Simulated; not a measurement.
# Stack of 1T-IrSeTe under F-SiSi-F chair, unshifted in a perpendicular field, part 2 of 4

Aim: how the stack of 1T-IrSeTe under F-SiSi-F chair, unshifted screens a field along its normal, and what the field does to its bands. A positive field points along +c.

Plane-wave DFT, PBE-D3(BJ), built-in PAW (the session's first sound run).

So far. Step 2 (Relaxation): The lattice constant a goes from 3.674 to 3.855 Å.

### Step 3. Single point, field 0

A sawtooth potential applies the field, turning back in the middle of the vacuum. With the dipole correction the typed value is the field outside the slab. The induced dipole is small, so the SCF threshold is tight.

The cell differs from the one that the last finished run ended in (c 43.606 → 27.004 Å).

input.yaml

```yaml
crystal:
  lattice:
    - [3.8548076117, 0.0, 0.0]
    - [-1.9274038058, 3.3383613184, 0.0]
    - [0.0, 0.0, 27.0044967243]
  atoms:
    - { symbol: Te, position: [0.6666666667, 0.3333333333, 0.3332778275] }
    - { symbol: Ir, position: [0.0, 0.0, 0.3888950978] }
    - { symbol: Se, position: [0.3333333333, 0.6666666667, 0.4307396429] }
    - { symbol: F, position: [0.6666666667, 0.3333333333, 0.519176103] }
    - { symbol: Si, position: [0.6666666667, 0.3333333333, 0.5796063879] }
    - { symbol: Si, position: [0.3333333333, 0.6666666667, 0.6065510807] }
    - { symbol: F, position: [0.3333333333, 0.6666666667, 0.6667221725] }
kpoints:
  mp_grid: { grid: [18, 18, 1] }
  band_path:
    path: [[0, 0, 0], [0.5, 0, 0], [0.33333333, 0.33333333, 0], [0, 0, 0]]
    npoints: 16
hamiltonian:
  xc: pbe
  dispersion: d3bj
scf:
  occupations: { method: fermi_dirac, width: 0.05 }
  convergence: { dr2_threshold: 1.0e-10 }
efield:
  axis: 3
  dipole_correction: true
  ramp_position: 0.97
  ramp_width: 0.06
  amplitude: 0
output:
  dos: { projected: true, e_range: [-6, 5] }
  bader: true
  write_potential: true
  write_density: true
  volumetric_format: npy
  elf: true
```

Run with:

```console
$ dft run input.yaml --threads 4 --pin off --max-ram 6144MiB --backend cpu --events-out ev --progress --plain --runs-dir out
```

Numbers of over 12 decimals in the logs are rounded to 6 here.

The log of the run:

```text
[...]
Crystal: 7 atoms, lattice volume = 347.514 Å³
Basis set: ecut = 420 eV, 6835 PW (Γ)
Bands: 43, of which v1, the nominal top of the filled ones, is band 36 counted from 1 (35 counted from 0)
Symmetry: 6 space group operations
[...]
k-points: 37 of 324 (time reversal used)
[...]
SCF iter   1: F=—  HF=-27275.892566 eV  |F-HF|=—  |Δ(HF+E_count)|=         —  Δρ=3.28e-3  dr2=1.44e-1  ethr=1.77e-3  p=-0.098 e·Å  D=-5.13e-2 V/Å  ΔV_dip=1.38 eV  dr2_dipole=3.78e-2  V_vac-E_F(+/−)=5.88/4.49 eV  ⟨swp⟩=9.5  Hψ=7785  notcnv=0  defer=2
efield: sawtooth ramp at fractional position 0.9700 (set: `efield.ramp_position`, or a place that a band, a saddle search or an elastic batch's reference lends), width 0.0600; the density the first Hamiltonian is built on has a dipole p = -0.098 e·Å; the dipole correction subtracts the counter field D = -5.13e-2 V/Å, which shifts the + side's vacuum level by +1.38 eV against the − side's; the planar-averaged density in the ramp window peaks in size at 9.7e-6 e/Å³
[...]
SCF iter   2: F=—  HF=-27275.876445 eV  |F-HF|=—  |Δ(HF+E_count)|=   1.61e-2  Δρ=1.86e-3  dr2=3.58e-2  ethr=2.02e-4  p=-0.058 e·Å  D=-3.00e-2 V/Å  ΔV_dip=0.81 eV  dr2_dipole=1.01e-2  V_vac-E_F(+/−)=5.73/4.91 eV  ⟨swp⟩=3.1  Hψ=2808  notcnv=0  defer=75
[...]
SCF iter  13: F=-27275.871348 eV  HF=-27275.871348 eV  |F-HF|=1.09e-11  |Δ(HF+E_count)|=  7.64e-11  Δρ=4.69e-8  dr2=7.52e-12  ethr=1.00e-12  p=-0.068 e·Å  D=-3.56e-2 V/Å  ΔV_dip=0.96 eV  dr2_dipole=4.21e-15  V_vac-E_F(+/−)=5.83/4.87 eV  ⟨swp⟩=12.3  Hψ=5070  notcnv=0
SCF 1 converged in 13 iterations: F = -27275.871348 eV  dr2 = 7.52e-12
[...]
NSCF: frozen V_eff on 49 k-points
efield: sawtooth ramp at fractional position 0.9700 (kept from the solve that this one continues, or follows in the run), width 0.0600; the density the first Hamiltonian is built on has a dipole p = -0.068 e·Å; the dipole correction subtracts the counter field D = -3.56e-2 V/Å, which shifts the + side's vacuum level by +0.96 eV against the − side's; the planar-averaged density in the ramp window peaks in size at 7.1e-6 e/Å³
[...]
SCF converged after 13 iterations
Free energy (F): -27275.871348 eV
[...]
Internal energy: -27275.842060 eV  (E = F + TS)
E sigma→0 (E₀):  -27275.856704 eV
Entropy (-TS):   -0.029288 eV (-4.184 meV/atom)
Fermi energy:    0.071344 eV
Dipole field:    D = -0.035634 V/Å  (p = -0.068434 e·Å, saw-weighted, corrected)
Work function:   Φ+ = 5.8337 eV   Φ− = 4.8714 eV
Levels:          The Fermi level and band energies are counted from a zero that moves with the ramp; work functions are not
[...]
--- Band table (eV; the first three rows and the last of 37) ---
  k-point 0: bands = [... 32 lower, -0.5359, -0.3466, 0.0894, 0.0894, 0.2625, 3.2102, 3.2102, 3.4284, ... 3 higher]
  k-point 1: bands = [... 32 lower, -0.5995, -0.4219, 0.0503, 0.1073, 0.4816, 3.0901, 3.1863, 3.3142, ... 3 higher]
  k-point 2: bands = [... 32 lower, -0.7642, -0.5543, 0.1346, 0.1551, 0.7000, 2.5261, 2.9943, 3.1764, ... 3 higher]
  k-point 36: bands = [... 32 lower, -2.6510, -1.4827, -0.7808, -0.2414, 1.3970, 2.7401, 3.7712, 3.7949, ... 3 higher]
--- Bader charges: 7 sites ---
  site symbol  charge [e]  shift [e]
     0     Te      0.1873     0.0003
     1     Ir     -0.1039     0.0026
     2     Se     -0.0314     0.0023
     3      F     -0.8698     0.0022
     4     Si      0.8028     0.0002
     5     Si      0.8599     0.0043
     6      F     -0.8449     0.0023
  estimated error of the sums over rays = 4.8e-4 e
```

Elapsed: 91 s, on 4 threads of Arm Neoverse N1, shared host; peak memory 1.1 GiB; 5.7 min of CPU time.

Reading the cycles: dr2 is the Hartree energy of the density residual (eV), the measure of convergence; HF is the Harris–Foulkes estimate of the energy, which meets the free energy F at convergence.

Numbers from this step:

* energy at zero smearing: -27275.8567 eV
* work function, upper face: 5.834 eV
* work function, lower face: 4.871 eV
* dipole along the normal: -0.06843 e·Å
* step between the vacuum levels: 0.9623 eV

Running mean over a fixed 2.7 Å (it still follows the layers) of the planar mean; the ramp of the sawtooth is left out. Electron's electrostatic potential energy less the Fermi level against z:

z (Å), electron's electrostatic potential energy less the Fermi level (eV) and a bar from the least value:
```
      3.5       4.87 ############################
      4.0       4.87 ############################
      4.5       4.87 ############################
      5.0       4.87 ############################
      5.5       4.85 ############################
      6.0       4.79 ############################
      6.5       4.55 ###########################
      7.0       3.68 #########################
      7.5       2.52 ######################
      8.0       1.60 ####################
      8.5      -0.18 ################
      9.0      -2.62 ##########
      9.5      -5.04 #####
     10.0      -6.39 ##
     10.5      -7.13 
     11.0      -6.84 #
     11.5      -4.94 #####
     12.0      -2.09 ############
     12.5       0.29 #################
     13.0       1.20 ###################
     13.5       1.70 ####################
     14.0       0.80 ##################
     14.5      -1.81 ############
     15.0      -4.71 ######
     15.5      -6.31 ##
     16.0      -6.64 #
     16.5      -6.32 ##
     17.0      -4.76 #####
     17.5      -1.78 ############
     18.0       1.18 ###################
     18.5       3.02 #######################
     19.0       4.03 ##########################
     19.5       5.14 ############################
     20.0       5.76 ##############################
     20.5       5.82 ##############################
     21.0       5.83 ##############################
     21.5       5.83 ##############################
     22.0       5.83 ##############################
     22.5       5.83 ##############################
     23.0       5.83 ##############################
     23.5       5.83 ##############################
```

The density of states has structure finer than the step of the table below, so its rows give means over 0.2 eV, whole bins alone (the curve runs from -6 to 1.99 eV). Peaks (eV: height): -5.83: 12.7, -5.53: 9.91, -4.48: 8.59, -4.32: 9.19, -3.55: 15.1, -2.91: 9.60, -1.51: 12.1.

Density of states against energy, zero at the Fermi level; means over each step:

energy (eV), density of states (states/eV a cell) and a bar:
```
     -5.8        9.7 ##############################
     -5.6        6.4 ####################
     -5.4        3.3 ##########
     -5.2        1.9 #####
     -5.0        3.5 ##########
     -4.8        4.6 ##############
     -4.6        7.5 #######################
     -4.4        7.4 #######################
     -4.2        3.5 ##########
     -4.0        2.3 #######
     -3.8        0.9 ##
     -3.6        5.2 ################
     -3.4        3.4 ##########
     -3.2        1.7 #####
     -3.0        4.2 ############
     -2.8        3.9 ############
     -2.6        4.1 ############
     -2.4        3.2 #########
     -2.2        2.8 ########
     -2.0        3.3 ##########
     -1.8        4.3 #############
     -1.6        5.7 #################
     -1.4        5.9 ##################
     -1.2        3.8 ###########
     -1.0        3.4 ##########
     -0.8        2.6 ########
     -0.6        4.1 ############
     -0.4        2.3 #######
     -0.2        3.0 #########
      0.0        3.3 ##########
      0.2        2.9 ########
      0.4        0.2 
      0.6        0.5 #
      0.8        1.2 ###
      1.0        1.1 ###
      1.2        1.8 #####
      1.4        1.7 #####
      1.6        2.3 ######
      1.8        3.6 ###########
```

Projected DOS per atom over height of the atomic layer and energy from the Fermi level. Layers: Te Ir Se F Si Si F from below.

Values in states/eV, 22 rows by 7 columns, each cell a mean:
```
0.66 0.92 0.65 0.02 0.23 0.24 0.02
0.30 0.40 0.25 0.04 0.38 0.36 0.04
0.04 0.03 0.02 0.06 0.53 0.52 0.06
0.09 0.09 0.16 0.04 0.21 0.23 0.04
0.20 0.31 0.33 0.02 0.10 0.09 0.02
0.94 1.01 0.98 0.02 0.12 0.10 0.02
0.63 1.28 0.76 0.01 0.01 0.01 0.00
0.94 1.11 0.83 0.02 0.16 0.15 0.02
0.71 1.75 0.53 0.03 0.26 0.25 0.04
0.77 3.50 0.35 0.06 0.38 0.37 0.06
0.79 1.75 0.32 0.11 0.57 0.55 0.11
0.52 0.99 0.29 0.10 0.46 0.44 0.11
0.68 1.51 0.45 0.11 0.39 0.38 0.12
0.64 1.51 0.87 0.13 0.34 0.32 0.13
0.46 0.69 0.31 0.13 0.28 0.27 0.13
0.98 1.44 0.76 0.10 0.15 0.14 0.08
0.46 0.58 0.55 0.13 0.19 0.18 0.15
1.15 2.36 1.91 0.23 0.24 0.21 0.27
0.90 1.70 1.27 0.42 0.34 0.28 0.62
0.60 0.98 0.83 0.14 0.05 0.06 0.15
0.42 0.49 0.51 0.99 0.21 0.28 1.24
0.38 0.44 0.45 1.74 0.10 0.48 5.39
```
Columns: height of the atomic layer (Å) from 9 to 18.0 (not evenly spaced); rows upwards: energy from the Fermi level (eV) from -5.96 to 1.96.

Electronic bands along the path, in eV, zero at the Fermi level:

```csv
point,band 33,band 34,band 35,band 36,band 37,band 38,band 39,band 40
Γ,-0.61,-0.42,0.02,0.02,0.19,3.14,3.14,3.36
halfway,-1.37,-0.65,-0.19,0.10,0.87,1.67,2.37,2.82
M,-1.83,-1.45,-1.43,-1.12,1.08,2.62,2.97,3.15
halfway,-2.24,-1.49,-1.18,-0.43,1.83,2.49,2.75,3.72
K,-2.72,-1.55,-0.85,-0.31,1.33,2.67,3.70,3.72
halfway,-1.67,-0.88,-0.47,0.27,1.27,1.93,2.13,3.44
Γ,-0.61,-0.42,0.02,0.02,0.19,3.14,3.14,3.36
```

Valence density in the ca plane at fractional y = 0.333, with atoms of Te and F and Si within 0.2 Å of it. It is the smooth field of the valence electrons, not physical close to the nuclei.

Ten steps, logarithmic in the rise over the least value, from '0' (0 e/Å³) to '9' (13 e/Å³), each cell a mean:
```
00000000123333222211100012211223211000000000
00000000235775321110000145542223210000000000
00000001247997421000000369863212210000000000
00000001247997421000000379964212210000000000
00000001235775321100000246643223210000000000
00000000123443222111100012221233210000000000
00000000011222222222110000001122211000000000
00000000000112233333210000000122211111000000
00000000000112233333210000000112211111000000
00000000011222223322210000001122211000000000
```
Columns run along c (16.0 Å, from fractional 0.18 to 0.77 of the cell), rows up along a (3.9 Å). Atoms in or near the plane, at fractional coordinates: Te at (0.33, 0.67), F at (0.52, 0.67), Si at (0.58, 0.67).

Electrostatic potential energy in the ca plane at fractional y = 0.333, with atoms of Te and F and Si within 0.2 Å of it. With pseudopotentials it is smooth inside the atoms' cores, unlike the true potential.

Ten even steps from '0' (-38 eV) to '9' (6 eV), each cell a mean:
```
99999999986556888999999999988767889999999999
99999999864774689999999985575212689999999999
99999999858998479999999930022000378999999999
99999999858998479999999930022000378999999999
99999999865885589999999973365101588999999999
99999999986446789999999999987666789999999999
99999999998888888888999999998888888999999999
99999999999999877778899999999888788999999999
99999999999999877777899999999888788999999999
99999999998888888888899999998888888999999999
```
Columns run along c (16.0 Å, from fractional 0.18 to 0.77 of the cell; values clipped at the 3rd and 97th percentile), rows up along a (3.9 Å). Atoms in or near the plane, at fractional coordinates: Te at (0.33, 0.67), F at (0.52, 0.67), Si at (0.58, 0.67).

ELF in the ca plane at fractional y = 0.333, with atoms of Te and F and Si within 0.2 Å of it. It is the smooth field of the valence electrons, not physical close to the nuclei.

Values, 6 rows by 16 columns, each cell a mean:
```
0.00 0.00 0.01 0.18 0.66 0.59 0.46 0.30 0.22 0.10 0.38 0.45 0.58 0.73 0.08 0.05
0.00 0.00 0.03 0.36 0.81 0.36 0.19 0.29 0.04 0.04 0.67 0.69 0.31 0.41 0.06 0.00
0.00 0.00 0.02 0.32 0.80 0.42 0.25 0.30 0.06 0.04 0.64 0.69 0.36 0.53 0.07 0.00
0.00 0.00 0.01 0.11 0.52 0.59 0.49 0.30 0.34 0.20 0.22 0.29 0.63 0.74 0.10 0.11
0.00 0.00 0.00 0.01 0.07 0.20 0.31 0.32 0.58 0.50 0.04 0.03 0.47 0.55 0.20 0.32
0.00 0.00 0.00 0.02 0.15 0.33 0.38 0.30 0.53 0.43 0.04 0.06 0.54 0.62 0.17 0.27
```
Columns run along c (16.0 Å, from fractional 0.11 to 0.71 of the cell), rows up along a (3.9 Å). Atoms in or near the plane, at fractional coordinates: Te at (0.33, 0.67), F at (0.52, 0.67), Si at (0.58, 0.67).

The work function of the upper face is 5.83 eV.

### Step 4. Atoms held, field 0.03 V/Å

input.yaml: that of step 3 with these lines changed.

```diff
@@ -29,6 +29,4 @@
   ramp_width: 0.06
-  amplitude: 0
+  amplitude: 0.03
 output:
-  dos: { projected: true, e_range: [-6, 5] }
-  bader: true
   write_potential: true
@@ -36,2 +34 @@
   volumetric_format: npy
-  elf: true
```

The log of the run:

```text
[...]
Crystal: 7 atoms, lattice volume = 347.514 Å³
Basis set: ecut = 420 eV, 6835 PW (Γ)
Bands: 43, of which v1, the nominal top of the filled ones, is band 36 counted from 1 (35 counted from 0)
Symmetry: 6 space group operations
[...]
k-points: 37 of 324 (time reversal used)
[...]
k-point 0: bands = [... 32 lower, -0.5459, -0.3611, 0.0697, 0.0697, 0.2496, 3.1999, 3.1999, 3.4088, ... 3 higher]
  k-point 1: bands = [... 32 lower, -0.6095, -0.4401, 0.0358, 0.0876, 0.4669, 3.0716, 3.1748, 3.2986, ... 3 higher]
  k-point 2: bands = [... 32 lower, -0.7741, -0.5754, 0.1150, 0.1416, 0.6859, 2.5061, 2.9845, 3.1565, ... 3 higher]
  k-point 36: bands = [... 32 lower, -2.6712, -1.5020, -0.8012, -0.2606, 1.3759, 2.7202, 3.7631, 3.7859, ... 3 higher]
[key lines of the parts left out:]
SCF converged after 15 iterations
Free energy (F): -27275.869611 eV
Fermi energy:    0.052431 eV
Dipole field:    D = -0.024680 V/Å  (p = -0.047398 e·Å, saw-weighted, corrected)
```

It took 63 s on 4 threads; peak memory 1 GiB; 3.9 min of CPU time.

The dipole is -0.0474 e·Å, 0.0210 e·Å from its value without field.

### Step 5. Single point, field -0.03 V/Å

input.yaml: that of step 4 with these lines changed.

```diff
@@ -29,3 +29,3 @@
   ramp_width: 0.06
-  amplitude: 0.03
+  amplitude: -0.03
 output:
```

The log of the run:

```text
[...]
Crystal: 7 atoms, lattice volume = 347.514 Å³
Basis set: ecut = 420 eV, 6835 PW (Γ)
Bands: 43, of which v1, the nominal top of the filled ones, is band 36 counted from 1 (35 counted from 0)
Symmetry: 6 space group operations
[...]
k-points: 37 of 324 (time reversal used)
[...]
k-point 0: bands = [... 32 lower, -0.5257, -0.3323, 0.1087, 0.1087, 0.2754, 3.2207, 3.2207, 3.4478, ... 3 higher]
  k-point 1: bands = [... 32 lower, -0.5894, -0.4040, 0.0646, 0.1267, 0.4962, 3.1080, 3.1981, 3.3292, ... 3 higher]
  k-point 2: bands = [... 32 lower, -0.7541, -0.5336, 0.1540, 0.1685, 0.7139, 2.5457, 3.0043, 3.1960, ... 3 higher]
  k-point 36: bands = [... 32 lower, -2.6312, -1.4638, -0.7608, -0.2225, 1.4179, 2.7598, 3.7795, 3.8041, ... 3 higher]
[key lines of the parts left out:]
SCF converged after 14 iterations
Free energy (F): -27275.873717 eV
Fermi energy:    0.089932 eV
Dipole field:    D = -0.046607 V/Å  (p = -0.089508 e·Å, saw-weighted, corrected)
```

It took 66 s on 4 threads; peak memory 1 GiB.

The dipole is -0.0895 e·Å, -0.0211 e·Å from its value without field.

### Step 6. Atoms held, field 0.15 V/Å

input.yaml: that of step 5 with these lines changed.

```diff
@@ -29,3 +29,3 @@
   ramp_width: 0.06
-  amplitude: -0.03
+  amplitude: 0.15
 output:
```

The log of the run:

```text
[...]
Crystal: 7 atoms, lattice volume = 347.514 Å³
Basis set: ecut = 420 eV, 6835 PW (Γ)
Bands: 43, of which v1, the nominal top of the filled ones, is band 36 counted from 1 (35 counted from 0)
Symmetry: 6 space group operations
[...]
k-points: 37 of 324 (time reversal used)
[...]
k-point 0: bands = [... 32 lower, -0.5839, -0.4215, -0.0129, -0.0129, 0.1986, 3.1599, 3.1599, 3.3270, ... 3 higher]
  k-point 1: bands = [... 32 lower, -0.6474, -0.5165, -0.0244, 0.0051, 0.4083, 2.9925, 3.1324, 3.2278, ... 3 higher]
  k-point 2: bands = [... 32 lower, -0.8119, -0.6634, 0.0325, 0.0852, 0.6300, 2.4224, 2.9472, 3.0730, ... 3 higher]
  k-point 36: bands = [... 32 lower, -2.7554, -1.5830, -0.8867, -0.3412, 1.2873, 2.6367, 3.7323, 3.7513, ... 3 higher]
[key lines of the parts left out:]
SCF converged after 15 iterations
Free energy (F): -27275.868958 eV
Fermi energy:    -0.027017 eV
Dipole field:    D = 0.018961 V/Å  (p = 0.036414 e·Å, saw-weighted, corrected)
```

Elapsed: 1.7 min, on 4 threads; peak memory 1 GiB.

The dipole is 0.0364 e·Å, 0.105 e·Å from its value without field.

### Step 7. Atoms held, field 0.25 V/Å

input.yaml: that of step 6 with these lines changed.

```diff
@@ -29,3 +29,3 @@
   ramp_width: 0.06
-  amplitude: 0.15
+  amplitude: 0.25
 output:
```

The log of the run:

```text
[...]
Crystal: 7 atoms, lattice volume = 347.514 Å³
Basis set: ecut = 420 eV, 6835 PW (Γ)
Bands: 43, of which v1, the nominal top of the filled ones, is band 36 counted from 1 (35 counted from 0)
Symmetry: 6 space group operations
[...]
k-points: 37 of 324 (time reversal used)
[...]
k-point 0: bands = [... 32 lower, -0.6119, -0.4759, -0.0876, -0.0876, 0.1576, 3.1285, 3.1285, 3.2549, ... 3 higher]
  k-point 1: bands = [... 32 lower, -0.6754, -0.5855, -0.0780, -0.0696, 0.3600, 2.9194, 3.1018, 3.1584, ... 3 higher]
  k-point 2: bands = [... 32 lower, -0.8397, -0.7424, -0.0421, 0.0349, 0.5840, 2.3469, 2.9195, 2.9976, ... 3 higher]
  k-point 36: bands = [... 32 lower, -2.8314, -1.6562, -0.9639, -0.4142, 1.2077, 2.5616, 3.7097, 3.7254, ... 3 higher]
[key lines of the parts left out:]
SCF converged after 14 iterations
Free energy (F): -27275.876068 eV
Fermi energy:    -0.099141 eV
Dipole field:    D = 0.055028 V/Å  (p = 0.105680 e·Å, saw-weighted, corrected)
```

Wall time 2.1 min (4 threads); peak memory 1.1 GiB; 3.8 min of CPU time.

The dipole is 0.106 e·Å, 0.174 e·Å from its value without field.

### Step 8. Single point, field -0.25 V/Å

input.yaml: that of step 7 with these lines changed.

```diff
@@ -29,4 +29,6 @@
   ramp_width: 0.06
-  amplitude: 0.25
+  amplitude: -0.25
 output:
+  dos: { projected: true, e_range: [-6, 5] }
+  bader: true
   write_potential: true
@@ -34 +36,2 @@
   volumetric_format: npy
+  elf: true
```

The log of the run:

```text
[...]
Crystal: 7 atoms, lattice volume = 347.514 Å³
Basis set: ecut = 420 eV, 6835 PW (Γ)
Bands: 43, of which v1, the nominal top of the filled ones, is band 36 counted from 1 (35 counted from 0)
Symmetry: 6 space group operations
[...]
k-points: 37 of 324 (time reversal used)
[...]
k-point 36: bands = [... 32 lower, -2.4936, -1.3325, -0.6216, -0.0919, 1.5629, 2.8961, 3.8428, 3.8738, ... 3 higher]
--- Bader charges: 7 sites ---
  site symbol  charge [e]  shift [e]
     0     Te      0.2076     0.0003
     1     Ir     -0.1065     0.0026
     2     Se     -0.0324     0.0023
     3      F     -0.8702     0.0022
     4     Si      0.8102     0.0012
     5     Si      0.8429     0.0033
     6      F     -0.8516     0.0023
  estimated error of the sums over rays = 5.0e-4 e
[key lines of the parts left out:]
SCF converged after 14 iterations
Free energy (F): -27275.910453 eV
Fermi energy:    0.218195 eV
Dipole field:    D = -0.127376 V/Å  (p = -0.244623 e·Å, saw-weighted, corrected)
```

It took 93 s on 4 threads; peak memory 1.1 GiB.

The dipole is -0.245 e·Å, -0.176 e·Å from its value without field.

[end of part 2 of 4]

[Logs are printed without paths, hosts, clocks, repeated set-up lines and the standing remarks that a program may print on its own settings, such as how far it seeks lower states.]

[Hosts, paths, dates, database ids (printed as entryN), source tags and the programs' standing remarks are cut or masked in the printed files.]

[Maps of the electrostatic potential energy from the program leave out the sawtooth potential of an applied field or a dipole correction, so their vacuum need not be flat; planar profiles and work functions include it.]

[The density of states shown here was stored with 400 of the rows of the run's finer table, so its peaks can read low, often by over a quarter, or be missed, and its means over a window can be off by a tenth or more.]
